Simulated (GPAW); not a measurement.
Consider zinc-blende (GaP)1-x(InP)x, x = 0.5.

```xyz
16
Lattice="0.0000 5.6600 5.6600 5.6600 0.0000 5.6600 5.6600 5.6600 0.0000" Properties=species:S:1:pos:R:3 pbc="T T T"
In    0.0102    0.0017    0.0113
P     1.4760    1.4654    1.4725
Ga    2.8390    8.4914    5.6628
P     4.1509    4.2404    1.4203
Ga    8.4999   11.3157    8.5004
P     4.1918    1.3599    4.1986
In    5.6667    2.8326    2.8429
P     7.1846    4.2481    4.2550
Ga    5.6602    2.8321    8.4878
P     1.4125    4.2461    4.1392
Ga    2.8327    5.6498    2.8278
P     4.1980    7.1217    4.1937
In    8.4820    8.4937    5.6610
P     4.2432    4.2438    7.1789
In    5.6578    5.6634    5.6633
P     7.1330    7.0187    7.1391
```

Absorber: atom 4, with 2 Ga at 2.39 Å and 2 In at 2.51 Å (distorted tetrahedral). Method: GPAW, LDA, excited-electron core hole (neutral cell), 16-atom cell with 8.0 Å between holes, 4×4×4 k points, dipole transitions, Gaussian full width 0.9 eV up to 4 eV, rising linearly to 3.5 eV at 25 eV.

Question: Predict the near-edge structure at the P K edge.

Main maxima up to 24 eV above the zero (height): 1.7 eV (1.64), 3.9 eV (2.19), 6.6 eV (1.53) and 13.4 eV (1.00). A K edge sees empty p states on the absorber. The total-energy difference is 2147.03 eV. One term is added: -15.84 eV, since the hole is spin-paired here and a spin-polarised one costs that much less in the free atom (computed apart). The photon energy is then 2131.19 eV. The functional leaves an error in such absolute values: in the free atom LDA prices this hole 8.5 eV below PBE (computed apart), and PBE is itself good to a few eV.

The P K spectrum (energy from the bottom of the conduction band, which holds the excited electron; intensity scaled to a mean of 1 over the first 20 eV):

```
E (eV)  isotropic  ε ∥ x  ε ∥ y
  -2.0       0.00   0.00   0.00
  -1.4       0.00   0.00   0.00
  -0.8       0.00   0.00   0.00
  -0.2       0.01   0.01   0.01
   0.4       0.18   0.19   0.17
   1.0       0.89   0.93   0.86
   1.6       1.63   1.66   1.61
   2.2       1.57   1.64   1.54
   2.8       1.35   1.36   1.34
   3.4       1.57   1.56   1.56
   4.0       2.16   2.09   2.19
   4.6       1.41   1.39   1.42
   5.2       1.09   1.07   1.10
   5.8       1.10   1.06   1.11
   6.4       1.48   1.47   1.48
   7.0       1.39   1.41   1.39
   7.6       1.08   1.09   1.08
   8.2       1.05   1.05   1.06
   8.8       0.97   0.96   0.98
   9.4       0.78   0.79   0.78
  10.0       0.65   0.67   0.65
  10.6       0.65   0.67   0.64
  11.2       0.72   0.73   0.71
  11.8       0.82   0.82   0.81
  12.4       0.91   0.91   0.92
  13.0       0.98   0.98   0.98
  13.6       0.99   0.99   0.99
  14.2       0.95   0.94   0.96
  14.8       0.90   0.89   0.91
  15.4       0.86   0.84   0.86
  16.0       0.81   0.80   0.81
  16.6       0.76   0.76   0.76
  17.2       0.71   0.71   0.71
  17.8       0.67   0.67   0.67
  18.4       0.65   0.65   0.66
  19.0       0.67   0.66   0.67
  19.6       0.70   0.69   0.71
  20.2       0.73   0.71   0.74
  20.8       0.75   0.72   0.76
  21.4       0.75   0.72   0.77
  22.0       0.76   0.72   0.78
  22.6       0.78   0.74   0.79
  23.2       0.81   0.79   0.83
  23.8       0.86   0.86   0.87
  24.4       0.92   0.93   0.91
  25.0       0.95   0.99   0.94
  25.6       0.97   1.01   0.95
  26.2       0.95   1.00   0.94
  26.8       0.92   0.96   0.90
```

The mesh is coarse (0.24 Å⁻¹ between points), so small maxima may be mesh ripples.

Wall times of the underlying runs (GPAW, LDA, InGaP2, 16 atoms, cutoff 400 eV), all on 4 MPI ranks of Arm Neoverse N1, shared host:

| run | k-mesh | spectrum's k-mesh | empty bands | core hole | wall time |
| --- | --- | --- | --- | --- | --- |
| SCF | 4×4×4 | – | – | – | 3.5 min |
| core-level spectrum | 3×3×3 | 4×4×4 | 185 | XCH | 11 min |

[Banner, clock and machine lines of the logs are left out without a mark of their own.]

[Logs are printed without paths, hosts, clocks, repeated set-up lines and the standing remarks that a program may print on its own settings, such as how far it seeks lower states.]

[Hosts, paths, dates, database ids (printed as entryN), source tags and the programs' standing remarks are cut or masked in the printed files.]

[Lists of maxima count a maximum above −3 eV only where it reaches 4 % of the highest in the window and stands out from its surroundings by 2 % of it (1.5 % where it reaches 55 %); shoulders and weaker maxima are passed over, and of the rest the first, up to two pre-edge ones and the few strongest are named.]
